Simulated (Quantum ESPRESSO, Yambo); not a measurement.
# Quasiparticle gap of GaN (honeycomb monolayer) in Yambo, part 2 of 2

Wanted: ground state, empty states, screening and self-energy for GaN (honeycomb monolayer).

Quantum ESPRESSO 7.5 and Yambo 5.3.0; PBE and many-body steps on it, plane waves. Known limits of the many-body steps: not at the basis limit; no spin-orbit coupling.

So far. Step 2 (Ground state): The gap is indirect, with the least direct gap 0.32 eV higher. Step 3 (Empty states on the mesh, 6×6×1 mesh, 71 bands): On this mesh the gap is 2.161 eV.

## (5) Screening and self-energy, 6×6×1 mesh, 71 bands, screening to 108.8 eV

Now the one-shot GW correction: screening in the RPA, then the self-energy of the levels asked for.

This step: G0W0 on PBE, plane waves, norm-conserving pseudopotentials.

File gw1.in:

```
HF_and_locXC
gw0
dyson
ppa
em1d
rim_cut
rim_w
RandQpts= 3000000
RandGvec= 100 RL
CUTGeo= "slab z"
RandGvecW= 9 RL
EXXRLvcs= 104 Ry
VXCRLvcs= 416 Ry
Chimod= "HARTREE"
% BndsRnXp
 1 | 71 |
%
NGsBlkXp= 8 Ry
% LongDrXp
 1 | 1 | 0 |
%
% GbndRnge
 1 | 71 |
%
DysSolver= "n"
ExtendOut
PPAPntXp= 27.21138 eV
% QPkrange
 7 | 7 | 12 | 15 |
 1 | 1 | 12 | 15 |
%
```

The run is started by

```sh
$ OMP_NUM_THREADS=2 mpirun -n 2 yambo -F gw1.in -J gw1 -C gw1 > gw1.log
```

Output:

```text
 Yambo, version 5.3.0

 [02] CORE Variables Setup
 =========================

  [... cell, symmetries and grids as in the set-up ...]

  [02.05] Energies & Occupations
  ==============================

  [X] === General ===
  [X] Electronic Temperature                        :  0.000000  0.000000 [eV K]
  [X] Bosonic    Temperature                        :  0.000000  0.000000 [eV K]
  [X] Finite Temperature mode                       : no
  [X] El. density                                   :  0.20763E+24 [cm-3]
  [X] Fermi Level                                   : -2.261712 [eV]

  [X] === Gaps and Widths ===
  [X] Conduction Band Min                           :  2.161124 [eV]
  [X] Valence Band Max                              :  0.000000 [eV]
  [X] Filled Bands                                  :  13
  [X] Empty Bands                                   :   14   71
  [X] Direct Gap                                    :  2.483801 [eV]
  [X] Direct Gap localized at k                     :  1
  [X] Indirect Gap                                  :  2.161124 [eV]
  [X] Indirect Gap between kpts                     :   7   1
  [X] Last valence band width                       :  1.380923 [eV]
  [X] 1st conduction band width                     :  2.916469 [eV]

 [03] Transferred momenta grid and indexing
 ==========================================

 IBZ Q-points                                      :   7
 BZ  Q-points                                      :   36

 K/Q-points units:
 rlu = crystal or reduced units; cc = cartesian coordinates; iku = interal k-units

 Q [1]          [rlu]:  0.000000  0.000000  0.000000
 Q [2]          [rlu]:  0.81864E-17  0.16667       0.0000
 Q [3]          [rlu]:  0.16373E-16  0.33333       0.0000
 Q [4]          [rlu]: -0.24559E-16 -0.50000       0.0000
 Q [5]          [rlu]:  0.166667  0.166667  0.000000
 Q [6]          [rlu]:  0.166667  0.333333  0.000000
 Q [7]          [rlu]:  0.333333  0.333333  0.000000

 [04] Coloumb potential Random Integration (RIM)
 ===============================================

 Performing RIM of v_slab

  [04.01] RIM initialization
  ==========================

  * Diagonal components only detected *

  8 x (sBL volume)        :  0.065231 [a.u.]
  sBZ random points       :  3000000
  Points outside the sBZ  :  24001124
  RL volume               :  0.293538 [a.u.]
  Integrated volume       :  0.293524 [a.u.]

  [04.02] RIM integrals
  =====================

  Gamma point sphere radius             :  0.046751 [a.u.]
  Points outside the sphere             :  2398760
  [Int_sBZ(q=0) 1/q^2]*(Vol_sBZ)^(-1/3) =:  7.556946
                                 should be <:  7.795600

  Summary of Coulomb integrals for non-metallic bands |Q|[au] RIM/Bare

  Q [1] 0.100000E-4 0.969386 * Q [2] 0.199108 1.030206
  Q [5] 0.344865 1.033021 * Q [3] 0.398216 1.028362
  Q [6] 0.526791 1.018774 * Q [4] 0.597324 1.015374
  Q [7] 0.689731 1.011404
  Non-periodic chartesian directions : none
  Optical renormalization            :  26.45617 [au]
  Polarizability dimension           : length

 [05] Coloumb potential CutOffslab
 =================================

 Cut directionsZ
 Slab Cutoff:Z
 Symmetry test passed : yes

 [06] Dipoles
 ============

  [06.01] Setup: observables and procedures
  =========================================

 [07] Dynamic Dielectric Matrix (PPA)
 ====================================

 [WR./gw1//ndb.pp]---------------------------------------------------------------
  Brillouin Zone Q/K grids (IBZ/BZ)                :    7   36    7   36
  RL vectors                                       :  18211 [WF]
  Coulomb cutoff potential                         : slab z
  Electronic Temperature                           :  0.000000 [K]
  Bosonic    Temperature                           :  0.000000 [K]
  PPA    diel. fun.  energies                      : Perdew, Burke & Ernzerhof(X)+Perdew, Burke & Ernzerhof(C)
  wavefunctions                                    : Perdew, Burke & Ernzerhof(X)+Perdew, Burke & Ernzerhof(C)
  Global Gauge                                     : length
  X matrix size                                    :   331
  X band range                                     :    1   71
  X e/h energy range                               : -1.000000 -1.000000 [eV]
  X Time ordering                                  : R
  X Hxc Kernel                                     : HARTREE
  X Drude frequency                                :  0.000000  0.000000
  X poles                                          :  100.0000 [o/o]
  RL vectors in the sum                            :  18211
  [r,Vnl] included                                 : yes
  Field direction                                  :  0.707107E-5  0.707107E-5   0.00000
  BZ energy Double Grid                            : no
  BZ energy DbGd points                            : 0
  BZ Q point size factor                           : -1.000000
  X Optical Averaged directions                    : none

 [08] Local Exchange-Correlation + Non-Local Fock
 ================================================

 [VXC] Plane waves :  121095
 [EXS] Plane waves :  15037

 QP @ state[ 1 ] K range:  1  1
 QP @ state[ 1 ] b range:  12  15
 QP @ state[ 2 ] K range:   7   7
 QP @ state[ 2 ] b range:  12  15

 [xc] Functional : Perdew, Burke & Ernzerhof(X)+Perdew, Burke & Ernzerhof(C)
 [xc] LIBXC used to calculate xc functional
  PP Number of Atomic Species                      :  2
  NLCC RL compoments                               :  121095
  PP Number of Atomic Species                      :  2
  NLCC RL compoments                               :  121095

 [xc] E_xc :  -24.05249 [Ha]
      E_xc :  -48.10498 [Ry]

  Local XC kind (lXC) : Perdew, Burke & Ernzerhof(X)+Perdew, Burke & Ernzerhof(C)
  Non-Local XC kind (nlXC) : Hartree-Fock

  Corrections @ K [1] :  [eV]
 <12|nlXC|12> = -22.88840  0.63118E-17 <12|lXC|12> = -19.30645  0.18882E-15
 <13|nlXC|13> = -22.88841 -0.18477E-16 <13|lXC|13> = -19.30647  0.000000
 <14|nlXC|14> = -7.574361  0.21716E-17 <14|lXC|14> = -11.29721 -0.18882E-15
 <15|nlXC|15> = -2.401767  0.56376E-18 <15|lXC|15> = -4.590221  0.000000

  Corrections @ K [7] :  [eV]
 <12|nlXC|12> = -19.50200 -0.56820E-17 <12|lXC|12> = -14.71190  0.47204E-16
 <13|nlXC|13> = -20.22448  0.36011E-17 <13|lXC|13> = -16.34815  0.18882E-15
 <14|nlXC|14> = -4.763405  0.14613E-17 <14|lXC|14> = -9.158172  0.94408E-16
 <15|nlXC|15> = -8.528343  0.94953E-18 <15|lXC|15> = -14.31533 -0.94408E-16

  [08.01] Hartree-Fock occupations report
  =======================================

  [Hartree-Fock] === General ===
  [Hartree-Fock] Electronic Temperature             :  0.000000  0.000000 [eV K]
  [Hartree-Fock] Bosonic    Temperature             :  0.000000  0.000000 [eV K]
  [Hartree-Fock] Finite Temperature mode            : no
  [Hartree-Fock] El. density                        :  0.20763E+24 [cm-3]
  [Hartree-Fock] Fermi Level                        : -2.261712 [eV]

  [Hartree-Fock] === Gaps and Widths ===
  [Hartree-Fock] Conduction Band Min                :  3.402350 [eV]
  [Hartree-Fock] Valence Band Max                   : -0.336717 [eV]
  [Hartree-Fock] Filled Bands                       :  13
  [Hartree-Fock] Empty Bands                        :   14   71
  [Hartree-Fock] Direct Gap                         :  4.227412 [eV]
  [Hartree-Fock] Direct Gap localized at k          :  2
  [Hartree-Fock] Indirect Gap                       :  3.739068 [eV]
  [Hartree-Fock] Indirect Gap between kpts          :   4   2
  [Hartree-Fock] Last valence band width            :  3.567906 [eV]
  [Hartree-Fock] 1st conduction band width          :  6.070010 [eV]

 [09] Dyson equation: Newton solver
 ==================================

  [09.01] RIM-W interpolation
  ===========================

  [WARNING] RIM-W works only for 2D semiconductors with slab cutoff
  Found compatible q grid: 2D
  q_min[ 1 ]:  0.16667      0.38567E-11   0.0000     [rlu]
   0.166667  0.083333  0.000000 [iku]
  q_min[ 2 ]:  0.81864E-17  0.16667       0.0000     [rlu]
   0.81864E-17  0.16667       0.0000     [iku]
  G-vectors :   9
  G-vectors loaded:   63
  Number of interpolated frequencies:  2

  Evaluating coefficients q = 0
  Evaluating coefficients q = 0

  [09.02] RIM-W integrals
  =======================

  8 x (sBL volume)        :  0.065231 [a.u.]
  sBZ random points       :  3000000
  Points outside the sBZ  :  24001124
  RL volume               :  0.293538 [a.u.]
  Integrated volume       :  0.293524 [a.u.]

  [09.03] RIM integrals
  =====================

  Comparison between head Wc = W - v averages: < Wc > [au] RIM-W/RIM

   < -Wc [Q = 1] > 0.208189E-1 0.132790E-4 * < -Wc [Q = 2] > 0.003554 0.003359
   < -Wc [Q = 3] > 0.592831E-3 0.577935E-3 * < -Wc [Q = 4] > 0.188137E-3 0.185252E-3
   < -Wc [Q = 5] > 0.883721E-3 0.857606E-3 * < -Wc [Q = 6] > 0.274686E-3 0.270631E-3
   < -Wc [Q = 7] > 0.127447E-3 0.126485E-3

  Comparison between head Wc = W - v averages: < Wc > [au] RIM-W/RIM

   < -Wc [G = 1,G`=0] > 0.208189E-1 0.132790E-4 * < -Wc [G = 2,G`=0] >-0.001957 0.000000
   < -Wc [G = 3,G`=0] >-0.001957 0.000000 * < -Wc [G = 4,G`=0] > 0.173061E-3  0.00000
   < -Wc [G = 5,G`=0] > 0.173061E-3  0.00000 * < -Wc [G = 6,G`=0] >-0.800667E-4  0.00000
   < -Wc [G = 7,G`=0] >-0.800667E-4  0.00000 * < -Wc [G = 8,G`=0] > 0.556933E-5  0.00000
   < -Wc [G = 9,G`=0] > 0.556933E-5  0.00000

 [10] G0W0 (W PPA)
 =================

 [  GW  ] Bands range     :    1   71
 [GW/PPA] G damping       :  0.100000 [eV]

 QP @ state[ 1 ] K range:  1  1
 QP @ state[ 1 ] b range:  12  15
 QP @ state[ 2 ] K range:   7   7
 QP @ state[ 2 ] b range:  12  15

  Sc/G bands                                       :    1   71
  Sc/G damping                                     :  0.100000 ev
  Sc bands terminator                              : no
  Sx RL components                                 :  15037

  QP @ state[ 1 ] K range                          :  1  1
  QP @ state[ 1 ] b range                          :  12  15
  QP @ state[ 2 ] K range                          :   7   7
  QP @ state[ 2 ] b range                          :  12  15
  GF energies kind                                 : Perdew, Burke & Ernzerhof(X)+Perdew, Burke & Ernzerhof(C)
  GF WF`s kind                                     : Perdew, Burke & Ernzerhof(X)+Perdew, Burke & Ernzerhof(C)
  Xs energies kind                                 : Perdew, Burke & Ernzerhof(X)+Perdew, Burke & Ernzerhof(C)
  Xs WF`s kind                                     : Perdew, Burke & Ernzerhof(X)+Perdew, Burke & Ernzerhof(C)

 [14] Game Over & Game summary
```

This step gave:

| Item | Value |
| --- | --- |
| G0W0 gap on the points computed | 4.141 eV |
| starting gap on the mesh | 2.161 eV |
| k of the valence top | 0.3333, 0.3333, 0 |
| k of the conduction bottom | 0, 0, 0 |
| least direct G0W0 gap on the computed points | 4.377 eV |
| Z at the valence top | 0.7708 |
| Z at the conduction bottom | 0.8292 |

The gap on the mesh goes from 2.16 eV to 4.14 eV, a correction of +1.98 eV.

Limits: finite bands, cutoff and mesh; no spin-orbit coupling. v1 is the top filled band, c1 the lowest empty one. The levels before and after the correction (eV, zero at the valence-band top of each column):

```tsv
	conduction bottom	valence top
Kohn-Sham	2.16	0.00
G0W0	4.14	0.00
```

```tsv
	level	energy (eV)
Kohn-Sham	Γ v2-v1	-0.323
Kohn-Sham	Γ c1	2.161
Kohn-Sham	Γ c2	4.826
Kohn-Sham	(0.333 0.333 0) v2	-4.243
Kohn-Sham	(0.333 0.333 0) v1	0.000
Kohn-Sham	(0.333 0.333 0) c1	5.078
Kohn-Sham	(0.333 0.333 0) c2	7.369
G0W0	Γ v2-v1	-0.237
G0W0	Γ c1	4.141
G0W0	Γ c2	6.260
G0W0	(0.333 0.333 0) v2	-4.629
G0W0	(0.333 0.333 0) v1	0.000
G0W0	(0.333 0.333 0) c1	7.055
G0W0	(0.333 0.333 0) c2	10.117
```

## (6) Where the time went

Times are wall times on the hardware named with each run, good to a factor of about two.

```tsv
step	time	memory (GiB)
ground state	30 s	0.57
empty states on the mesh	17 s	0.69
```

## (7) Summary of results

```yaml
pbe_gap: 2.16 eV, indirect
g0w0_gap_on_the_mesh: 4.14 eV
gw_settings: 6×6×1 mesh, 71 bands, screening to 108.8 eV, Godby-Needs plasmon pole
known_limits: not at the basis limit; no spin-orbit coupling
```

**Reading.** G0W0 moves the gap on the mesh from 2.16 eV to 4.14 eV (+1.98 eV), with Z of 0.77 and 0.83 at the edges. Only 2 of the mesh's irreducible points were corrected, so a valley elsewhere could overtake. The dearest step here is «screening and self-energy». Bands and cutoff are finite, so the gap is not at the basis limit. The miss can reach some tenths of an eV and take either sign; the mesh is an error of its own. In the G0W0 run levels were corrected at 2 k points alone, so a gap called «on the mesh» is the least over those, and an edge elsewhere would be missed. The many-body steps are scalar-relativistic: spin-orbit coupling is not in them.

[Paths, hosts, dates, memory and timing lines, banners, echoed tables and standing remarks are left out of the program output.]

[Logs are printed without paths, hosts, clocks, repeated set-up lines and the standing remarks that a program may print on its own settings, such as how far it seeks lower states.]

[Runs of the session that timed out or met a known fault of the program may be left out.]

[Hosts, paths, dates, database ids (printed as entryN), source tags and the programs' standing remarks are cut or masked in the printed files.]
